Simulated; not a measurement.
Entries from a set of simulations; values are calculated unless marked as measured.

## Simulated STM of Cl-GaAs-Cl chair, 2 layers, AB

The cell holds 8 atoms: 4 Cl, 2 As and 2 Ga. Cell: a = 4.116 Å, b = 4.116 Å, c = 29.935 Å, α = 90.0°, β = 90.0°, γ = 120.0°. Vacuum lies along c.

```xyz
8
Lattice="4.1160 0.0000 0.0000 -2.0580 3.5646 0.0000 0.0000 0.0000 29.9355" Properties=species:S:1:pos:R:3
Cl    2.0580    1.1882    8.5000
As    2.0580    1.1882   10.6882
Ga    0.0000    2.3764   11.4187
Cl    0.0000    2.3764   13.5772
Cl    0.0000    0.0000   16.3562
As    0.0000    0.0000   18.5426
Ga    2.0580    1.1882   19.2792
Cl    2.0580    1.1882   21.4355
```

| Property | Result |
| --- | --- |
| method | plane-wave DFT, PBE-D3(BJ), built-in PAW; Tersoff-Hamann images (and 4 further levels or steps) |
| program | unnamed code |
| settings of one run | cutoff 420 eV, 18×18×1 k-mesh, smearing width 0.05 eV, surface Cl-GaAs-Cl chair, 2 layers, AB, biases (-1.2, -2, -2.8, 1.2, 2, 2.8) V, heights (2.5, 4) Å |
| cost | 7 runs, 10 min in all on 4 threads of Arm Neoverse V1, shared host (the runs of this entry) |
| notes | The program’s warnings: published levels not confirmed and xc potential rough in thin density. Spin-orbit coupling is left out. |
| filled states, sample bias -1.2 V, setpoint the mean density at 2.5 Å | corrugation 0.77 Å, highest 0.9 Å off the nearest upper atom (Cl) |
| filled states, sample bias -1.2 V, setpoint the mean density at 4 Å | corrugation 0.22 Å, highest 1.7 Å off the nearest upper atom (Cl) |
| filled states, sample bias -2 V, setpoint the mean density at 2.5 Å | corrugation 0.34 Å, highest 0.8 Å off the nearest upper atom (Cl) |
| filled states, sample bias -2 V, setpoint the mean density at 4 Å | corrugation 0.069 Å, highest 1.1 Å off the nearest upper atom (Cl) |
| filled states, sample bias -2.8 V, setpoint the mean density at 2.5 Å | corrugation 0.48 Å, highest over Cl |
| filled states, sample bias -2.8 V, setpoint the mean density at 4 Å | corrugation 0.19 Å, highest over Cl |
| empty states, sample bias +1.2 V, setpoint the mean density at 2.5 Å | corrugation 0.87 Å, highest over Cl |
| empty states, sample bias +1.2 V, setpoint the mean density at 4 Å | corrugation 0.19 Å, highest over Cl |
| empty states, sample bias +2 V, setpoint the mean density at 2.5 Å | corrugation 1.2 Å, highest over Cl |
| empty states, sample bias +2 V, setpoint the mean density at 4 Å | corrugation 0.28 Å, highest over Cl |
| empty states, sample bias +2.8 V, setpoint the mean density at 2.5 Å | corrugation 1.0 Å, highest over Cl |
| empty states, sample bias +2.8 V, setpoint the mean density at 4 Å | corrugation 0.34 Å, highest over Cl |

The bright spots lie over a point to the side of Cl or, by bias and height, over a site between the upper atoms or, by bias and height, over Cl in the filled states and over Cl in the empty states, with corrugations from 0.069 to 1.2 Å. Between 3 and 5 Å the density falls as exp(−2κz) with κ from 1.18 to 1.67 Å⁻¹, so the current drops by a factor of 11 to 28 per ångström.

[Logs are printed without paths, hosts, clocks, repeated set-up lines and the standing remarks that a program may print on its own settings, such as how far it seeks lower states.]

[Hosts, paths, dates, database ids (printed as entryN), source tags and the programs' standing remarks are cut or masked in the printed files.]
